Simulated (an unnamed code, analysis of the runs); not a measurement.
# A homologous series of junctions, from (CF2)2 chain with isocyanide ends, between Au (111) faces with adatoms, part 2 of 4

Aim: the decay constant of the conductance with molecular length.

unnamed code; DFT PBE, plane waves, PAW; relaxation of a junction, electrodes held but for their tips (the session's first sound run).

So far. Step 2 (Relaxing the junction, 84 atoms, molecule …): The largest force component on a free atom ends at 0.034 eV/Å, under the limit of 0.05. The apex atoms end 9.93 Å apart, and their nearest bridge atoms lie at 1.95 Å (Au–C) and 1.95 Å (Au–C).

## 3. Transmission, 84 atoms, molecule perfluoroalkane C2, isocyanide ends, units 2

This step: DFT PBE, plane waves, PAW; transmission of a junction between electrodes (unnamed code).

The cell is now read as a scatterer between two semi-infinite leads, named by two sites one period apart. The scattering states in its self-consistent potential are matched to the leads' states at each energy. A mesh across the current samples the surface zone of the faces.

Contents of input.yaml:

```yaml
crystal:
  lattice:
    - [8.8246926292, 0.0, 0.0]
    - [4.4123463146, 7.6424079975, 0.0]
    - [0.0, 0.0, 31.2035258352]
  atoms:
    - { symbol: Au, position: [0.722222222, 0.722222222, -6.0e-10] }
    - { symbol: Au, position: [0.722222222, 0.055555556, -6.0e-10] }
    - { symbol: Au, position: [0.722222222, 0.388888889, -6.0e-10] }
    - { symbol: Au, position: [0.055555556, 0.722222222, -6.0e-10] }
    - { symbol: Au, position: [0.055555556, 0.055555556, -6.0e-10] }
    - { symbol: Au, position: [0.055555556, 0.388888889, -6.0e-10] }
    - { symbol: Au, position: [0.388888889, 0.722222222, -6.0e-10] }
    - { symbol: Au, position: [0.388888889, 0.055555556, -6.0e-10] }
    - { symbol: Au, position: [0.388888889, 0.388888889, -6.0e-10] }
    - { symbol: Au, position: [0.833333333, 0.833333333, 0.0769713369] }
    - { symbol: Au, position: [0.833333333, 0.166666667, 0.0769713369] }
    - { symbol: Au, position: [0.833333333, 0.5, 0.0769713369] }
    - { symbol: Au, position: [0.166666667, 0.833333333, 0.0769713369] }
    - { symbol: Au, position: [0.166666667, 0.166666667, 0.0769713369] }
    - { symbol: Au, position: [0.166666667, 0.5, 0.0769713369] }
    - { symbol: Au, position: [0.5, 0.833333333, 0.0769713369] }
    - { symbol: Au, position: [0.5, 0.166666667, 0.0769713369] }
    - { symbol: Au, position: [0.5, 0.5, 0.0769713369] }
    - { symbol: Au, position: [0.944444444, 0.944444444, 0.1539426744] }
    - { symbol: Au, position: [0.944444444, 0.277777778, 0.1539426744] }
    - { symbol: Au, position: [0.944444444, 0.611111111, 0.1539426744] }
    - { symbol: Au, position: [0.277777778, 0.944444444, 0.1539426744] }
    - { symbol: Au, position: [0.277777778, 0.277777778, 0.1539426744] }
    - { symbol: Au, position: [0.277777778, 0.611111111, 0.1539426744] }
    - { symbol: Au, position: [0.611111111, 0.944444444, 0.1539426744] }
    - { symbol: Au, position: [0.611111111, 0.277777778, 0.1539426744] }
    - { symbol: Au, position: [0.611111111, 0.611111111, 0.1539426744] }
    - { symbol: Au, position: [0.055555556, 0.055555556, 0.2309140119] }
    - { symbol: Au, position: [0.055555556, 0.388888889, 0.2309140119] }
    - { symbol: Au, position: [0.055555556, 0.722222222, 0.2309140119] }
    - { symbol: Au, position: [0.388888889, 0.055555556, 0.2309140119] }
    - { symbol: Au, position: [0.388888889, 0.388888889, 0.2309140119] }
    - { symbol: Au, position: [0.388888889, 0.722222222, 0.2309140119] }
    - { symbol: Au, position: [0.722222222, 0.055555556, 0.2309140119] }
    - { symbol: Au, position: [0.722222222, 0.388888889, 0.2309140119] }
    - { symbol: Au, position: [0.722222222, 0.722222222, 0.2309140119] }
    - { symbol: Au, position: [0.4994274722, 0.5000366087, 0.3023429857] }
    - { symbol: C, position: [0.488299914, 0.4999872405, 0.3646018585] }
    - { symbol: "N", position: [0.4757431658, 0.4999392247, 0.4025363759] }
    - { symbol: C, position: [0.4300545761, 0.4999595174, 0.4456232445] }
    - { symbol: F, position: [0.4170494843, 0.3559964464, 0.4539638942] }
    - { symbol: F, position: [0.2730178332, 0.643854321, 0.4539512515] }
    - { symbol: C, position: [0.5699454239, 0.5000404826, 0.4774054162] }
    - { symbol: F, position: [0.5829505157, 0.6440035536, 0.4690647665] }
    - { symbol: F, position: [0.7269821668, 0.356145679, 0.4690774092] }
    - { symbol: "N", position: [0.5242568342, 0.5000607753, 0.5204922848] }
    - { symbol: C, position: [0.511700086, 0.5000127595, 0.5584268022] }
    - { symbol: Au, position: [0.5005725278, 0.4999633913, 0.620685675] }
    - { symbol: Au, position: [0.277777778, 0.277777778, 0.6921146489] }
    - { symbol: Au, position: [0.277777778, 0.611111111, 0.6921146489] }
    - { symbol: Au, position: [0.277777778, 0.944444444, 0.6921146489] }
    - { symbol: Au, position: [0.611111111, 0.277777778, 0.6921146489] }
    - { symbol: Au, position: [0.611111111, 0.611111111, 0.6921146489] }
    - { symbol: Au, position: [0.611111111, 0.944444444, 0.6921146489] }
    - { symbol: Au, position: [0.944444444, 0.277777778, 0.6921146489] }
    - { symbol: Au, position: [0.944444444, 0.611111111, 0.6921146489] }
    - { symbol: Au, position: [0.944444444, 0.944444444, 0.6921146489] }
    - { symbol: Au, position: [0.388888889, 0.388888889, 0.7690859864] }
    - { symbol: Au, position: [0.388888889, 0.722222222, 0.7690859864] }
    - { symbol: Au, position: [0.388888889, 0.055555556, 0.7690859864] }
    - { symbol: Au, position: [0.722222222, 0.388888889, 0.7690859864] }
    - { symbol: Au, position: [0.722222222, 0.722222222, 0.7690859864] }
    - { symbol: Au, position: [0.722222222, 0.055555556, 0.7690859864] }
    - { symbol: Au, position: [0.055555556, 0.388888889, 0.7690859864] }
    - { symbol: Au, position: [0.055555556, 0.722222222, 0.7690859864] }
    - { symbol: Au, position: [0.055555556, 0.055555556, 0.7690859864] }
    - { symbol: Au, position: [0.5, 0.5, 0.8460573239] }
    - { symbol: Au, position: [0.5, 0.833333333, 0.8460573239] }
    - { symbol: Au, position: [0.5, 0.166666667, 0.8460573239] }
    - { symbol: Au, position: [0.833333333, 0.5, 0.8460573239] }
    - { symbol: Au, position: [0.833333333, 0.833333333, 0.8460573239] }
    - { symbol: Au, position: [0.833333333, 0.166666667, 0.8460573239] }
    - { symbol: Au, position: [0.166666667, 0.5, 0.8460573239] }
    - { symbol: Au, position: [0.166666667, 0.833333333, 0.8460573239] }
    - { symbol: Au, position: [0.166666667, 0.166666667, 0.8460573239] }
    - { symbol: Au, position: [0.611111111, 0.611111111, 0.9230286614] }
    - { symbol: Au, position: [0.611111111, 0.944444444, 0.9230286614] }
    - { symbol: Au, position: [0.611111111, 0.277777778, 0.9230286614] }
    - { symbol: Au, position: [0.944444444, 0.611111111, 0.9230286614] }
    - { symbol: Au, position: [0.944444444, 0.944444444, 0.9230286614] }
    - { symbol: Au, position: [0.944444444, 0.277777778, 0.9230286614] }
    - { symbol: Au, position: [0.277777778, 0.611111111, 0.9230286614] }
    - { symbol: Au, position: [0.277777778, 0.944444444, 0.9230286614] }
    - { symbol: Au, position: [0.277777778, 0.277777778, 0.9230286614] }
kpoints:
  mp_grid: { grid: [4, 4, 1] }
scf:
  occupations: { method: fermi_dirac, width: 0.1 }
hamiltonian:
  xc: pbe
output:
  transmission: { leads: [[75, 0]], e_range: [-0.7, 0.7], de: 0.035, kmesh: [4, 4] }
  dos: { projected: true, e_range: [-5, 4] }
  write_potential: true
  write_density: true
  volumetric_format: npy
```

Command:

```console
> dft run input.yaml --threads 16 --pin off --max-ram 61440MiB --backend cuda --events-out ev --progress --plain --runs-dir out --max-vram 78GiB
```

Numbers of over 12 decimals in the logs are rounded to 6 here.

Log:

```text
[...]
Crystal: 84 atoms, lattice volume = 2104.425 Å³
Basis set: ecut = 420 eV, 41199 PW (Γ)
Bands: 876, of which v1, the nominal top of the filled ones, is band 730 counted from 1 (729 counted from 0)
Symmetry: 2 space group operations
[...]
k-points: 10 of 16
[...]
SCF iter   1: F=—  HF=-978043.748870 eV  |F-HF|=—  |Δ(HF+E_count)|=         —  Δρ=4.44e-3  dr2=1.05e1  ethr=1.77e-3  ⟨swp⟩=6.0  Hψ=32903  notcnv=0  defer=639
[...]
SCF iter   6: F=—  HF=-978043.314659 eV  |F-HF|=—  |Δ(HF+E_count)|=   6.29e-5  Δρ=6.50e-5  dr2=1.80e-4  ethr=8.39e-8  ⟨swp⟩=3.0  Hψ=16571  notcnv=0  defer=1002
[...]
SCF iter   8: F=—  HF=-978043.338981 eV  |F-HF|=—  |Δ(HF+E_count)|=   1.45e-6  Δρ=4.93e-6  dr2=6.53e-7  ethr=3.78e-10  ⟨swp⟩=2.8  Hψ=15616  notcnv=0  defer=1002
[...]
SCF iter  10: F=-978043.338981 eV  HF=-978043.338981 eV  |F-HF|=4.19e-9  |Δ(HF+E_count)|=   1.30e-7  Δρ=5.31e-7  dr2=1.07e-8  ethr=6.85e-12  ⟨swp⟩=2.4  Hψ=17492  notcnv=0
SCF 1 converged in 10 iterations: F = -978043.338981 eV  dr2 = 1.07e-8
[...]
transmission: 49 of 490 steps passed
transmission: 98 of 490 steps passed
[...]
transmission: 490 of 490 steps passed
[...]
SCF converged after 10 iterations
[...]
--- Transmission ---
  basis      : 595 plane waves across, 49 finite elements along
  points     : 10, standing for a mesh of 4 x 4
  on the GPU : 10 of these points
  filling    : by the input's occupations and mesh, since the crystals that have channels conduct as metals do. If one of these is a semiconductor, that mesh has misplaced its level
  energies   : 41 from -0.700000 to 0.700000 eV about the Fermi level, 0.035000 eV apart; the leads are filled to 0.000000 eV, and channels, transmission and decay are at 0.000000 eV
  crystal 0  : Au9, at the sites [75, 0], period 2.4018 Å, over 19.21 Å; its Hamiltonian steps by up to 20.5 meV
    offset         : up to 0.0000 Å between an atom of the period and one for which it stands
    filled         : 0.4 meV under the level at which it is neutral
    channels       : 7.687500e0 a spin
    conductance    : 8.8290e14 S/m² at 300 K; may be off by some 0.1 % by where its bands' edges are placed, 11.4 % from the k-mesh, 0.0 % from the distance to neutral
  junction   : crystal 0 to crystal 0, -0.50 to 28.30 Å
    transmission   : 3.877639e-3 a spin
    conductance    : 4.5368e11 S/m² at 300 K (4.4441e11 on every other point, 4.5283e11 on every other energy)
    error estimate : 0.2 % from the energy spacing and 19.7 % from band edges of the leads and from resonances (wavevectors taken as independent; lower de), 6.7 % from the k-mesh, 15.1 % from the steps of its leads' Hamiltonians or their offsets (lay more layers), 0.2 % from the distance to neutral
    resistance     : 2.2031e0 Ω µm² beyond half of each lead's own
```

Wall time 3.2 min (1 × NVIDIA GB200 with 16 threads of Arm Neoverse V2, shared host); peak memory 18 GiB.

This step gave:

* energy at zero smearing: -978042.8700 eV
* transmission at the energy nearest the Fermi level, one spin: 0.003878
* step of the lead's Hamiltonian: 20.5 meV
* conductance of the junction: 0.003949 G₀
* conductance of the bulk lead, a 3×3 cell, mean over the mesh: 7.685 G₀
* channels of the bulk lead, one spin, mean over the mesh: 7.688

The transmission, one spin by energy, zero at the Fermi level:

| energy (eV) | transmission, one spin |
| --- | --- |
| -0.700 | 5.9e-4 |
| -0.665 | 6.4e-4 |
| -0.630 | 6.8e-4 |
| -0.595 | 7.4e-4 |
| -0.560 | 7.9e-4 |
| -0.525 | 8.6e-4 |
| -0.490 | 9.4e-4 |
| -0.420 | 0.00122 |
| -0.385 | 0.00133 |
| -0.350 | 0.00138 |
| -0.315 | 0.00145 |
| -0.280 | 0.00158 |
| -0.245 | 0.00174 |
| -0.210 | 0.00192 |
| -0.175 | 0.00215 |
| -0.140 | 0.00240 |
| -0.105 | 0.00268 |
| -0.070 | 0.00303 |
| -0.035 | 0.00342 |
| 0.000 | 0.00388 |
| 0.035 | 0.00441 |
| 0.070 | 0.00506 |
| 0.105 | 0.00577 |
| 0.140 | 0.00661 |
| 0.175 | 0.00774 |
| 0.210 | 0.00911 |
| 0.245 | 0.0118 |
| 0.280 | 0.0134 |
| 0.315 | 0.0137 |
| 0.350 | 0.0153 |
| 0.385 | 0.0179 |
| 0.420 | 0.0213 |
| 0.490 | 0.0310 |
| 0.525 | 0.038 |
| 0.560 | 0.0465 |
| 0.595 | 0.0574 |
| 0.630 | 0.0714 |
| 0.665 | 0.0892 |
| 0.700 | 0.112 |

Table of open channels of the lead, one spin by energy, zero at the Fermi level:

| energy (eV) | open channels of the lead, one spin |
| --- | --- |
| -0.700 | 5.69 |
| -0.665 | 5.81 |
| -0.595 | 5.81 |
| -0.560 | 5.81 |
| -0.490 | 5.81 |
| -0.455 | 5.81 |
| -0.420 | 6.56 |
| -0.350 | 6.56 |
| -0.315 | 7.31 |
| -0.280 | 7.69 |
| -0.210 | 7.69 |
| -0.175 | 7.69 |
| -0.105 | 7.69 |
| -0.070 | 7.69 |
| -0.035 | 7.69 |
| 0.000 | 7.69 |
| 0.035 | 7.69 |
| 0.070 | 7.69 |
| 0.105 | 7.69 |
| 0.175 | 7.69 |
| 0.210 | 7.69 |
| 0.280 | 7.31 |
| 0.315 | 7.31 |
| 0.350 | 7.31 |
| 0.420 | 7.31 |
| 0.455 | 7.31 |
| 0.490 | 7.31 |
| 0.560 | 7.31 |
| 0.595 | 7.31 |
| 0.665 | 7.31 |
| 0.700 | 7.31 |

The planar mean of the electrostatic potential energy, less the Fermi level oscillates, so the rows of the table below give means over windows of 2.46 Å about each position, cut where the curve ends. Its first 14 maxima inside the range that stand out by 2 % of the span (Å: eV): 1.2: 0.884, 3.6: 0.938, 6.1: 0.904, 8.7: 3.12, 10.5: 4.12, 12.0: 3.44, 13.3: 3.20, 15.6: 3.26, 16.9: 3.43, 18.3: 4.09, 20.2: 3.07, 22.8: 0.940, 25.3: 0.806, 27.7: 0.542. Its minima: 2.5: -16.1, 4.8: -16.2, 7.2: -16.0, 9.4: 2.49, 11.6: 2.91, 12.6: 2.76, 14.4: -0.648, 16.2: 2.75, 17.3: 2.83, 19.5: 2.51, 21.7: -15.9, 24.1: -15.9, 26.4: -16.2, 28.9: -16.1.

Planar mean of the electrostatic potential energy, less the Fermi level against z; means over each step:

z (Å), planar mean of the electrostatic potential energy, less the Fermi level (eV) and a bar from the least value:
```
     1.23       -8.0 
     3.69       -8.0 
     6.15       -7.9 
     8.61       -0.9 ###################
    11.07        3.4 ##############################
    13.53        1.6 #########################
    15.99        2.7 ############################
    18.45        3.2 ##############################
    20.91       -5.7 ######
    23.37       -7.8 
    25.83       -7.8 #
    28.29       -7.7 #
    30.75       -5.2 #######
```

By hand: the program gives 4.5368 × 10^11 S/m² over the cell's cross-section of 67.44 Å² = 6.744 × 10^-19 m², so one cell conducts 3.060 × 10^-7 S. Divided by G0 = 2e²/h = 7.748 × 10^-5 S this is 0.00395 G0, a resistance of 3268 kΩ.

The conductance is 0.00395 G₀. The value hangs on where a semilocal functional puts the molecule's levels, which is known only roughly. The lead's Hamiltonian steps by 20.5 meV, which the program lets pass, though it counts in the error estimate. The largest term of the program's error estimate is 20 %, from band edges of the leads and from resonances.

## 4. Landauer integrals, 84 atoms

This step: Landauer integrals over the computed T(E), interpolated linearly between its energies (analysis of the runs above).

Conductance and thermopower are moments of T(E) over the thermal window; sliding the window along E stands for a gate that leaves T(E) rigid.

Numbers from this step:

```
conductance at 300 K, interpolated from T(E) : 0.003956 G₀
thermopower at 300 K                         : -27.23 μV/K
Lorenz number over L0                        : 1.030
```

T(E) held rigid; rough near sharp steps of T(E). The conductance at 300 K by shift of the leads' level:

| shift of the leads' level (eV) | conductance at 300 K (G₀) |
| --- | --- |
| -0.350 | 0.00139 |
| -0.300 | 0.00154 |
| -0.250 | 0.00175 |
| -0.200 | 0.00202 |
| -0.150 | 0.00236 |
| -0.100 | 0.00278 |
| -0.050 | 0.00331 |
| 0.000 | 0.00396 |
| 0.050 | 0.00477 |
| 0.100 | 0.00581 |
| 0.150 | 0.00719 |
| 0.200 | 0.00914 |
| 0.250 | 0.0116 |
| 0.300 | 0.0137 |
| 0.350 | 0.0162 |

T(E) held rigid; rough near sharp steps of T(E). Table of thermopower at 300 K by shift of the leads' level:

| shift of the leads' level (eV) | thermopower at 300 K (μV/K) |
| --- | --- |
| -0.350 | -14.6 |
| -0.300 | -17.1 |
| -0.250 | -20.1 |
| -0.200 | -22.3 |
| -0.150 | -23.7 |
| -0.100 | -24.9 |
| -0.050 | -26.1 |
| 0.000 | -27.2 |
| 0.050 | -28.5 |
| 0.100 | -30.3 |
| 0.150 | -33.6 |
| 0.200 | -35.4 |
| 0.250 | -29.4 |
| 0.300 | -23.9 |
| 0.350 | -29.2 |

The two levels move by half the bias each and T(E) is held rigid. Table of current from the zero-bias T(E) by bias:

| bias (V) | current from the zero-bias T(E) (μA) |
| --- | --- |
| 0.000 | 0 |
| 0.100 | 0.0309 |
| 0.200 | 0.0630 |
| 0.300 | 0.0980 |
| 0.400 | 0.138 |
| 0.500 | 0.185 |
| 0.600 | 0.241 |
| 0.700 | 0.304 |
| 0.800 | 0.379 |

By hand, Mott's formula: S = −(π²k²T/3e) d ln T/dE, and π²k²T/3e = 7.33 μV/K × eV at 300 K. The computed T is 0.00303 at -0.070 eV and 0.00506 at +0.070 eV, so d ln T/dE ≈ 3.67 per eV and S ≈ -26.9 μV/K, against -27.2 from the integrals.

The thermopower is -27.2 μV/K. The Lorenz ratio is 1.03, where the Wiedemann-Franz law gives 1. These values rest on a semilocal level alignment and on the mesh across the current. Moving the level by up to 0.1 eV either way gives -30 to -25 μV/K.

(Part 2 of 4 ends here.)

[Logs are printed without paths, hosts, clocks, repeated set-up lines and the standing remarks that a program may print on its own settings, such as how far it seeks lower states.]

[Hosts, paths, dates, database ids (printed as entryN), source tags and the programs' standing remarks are cut or masked in the printed files.]
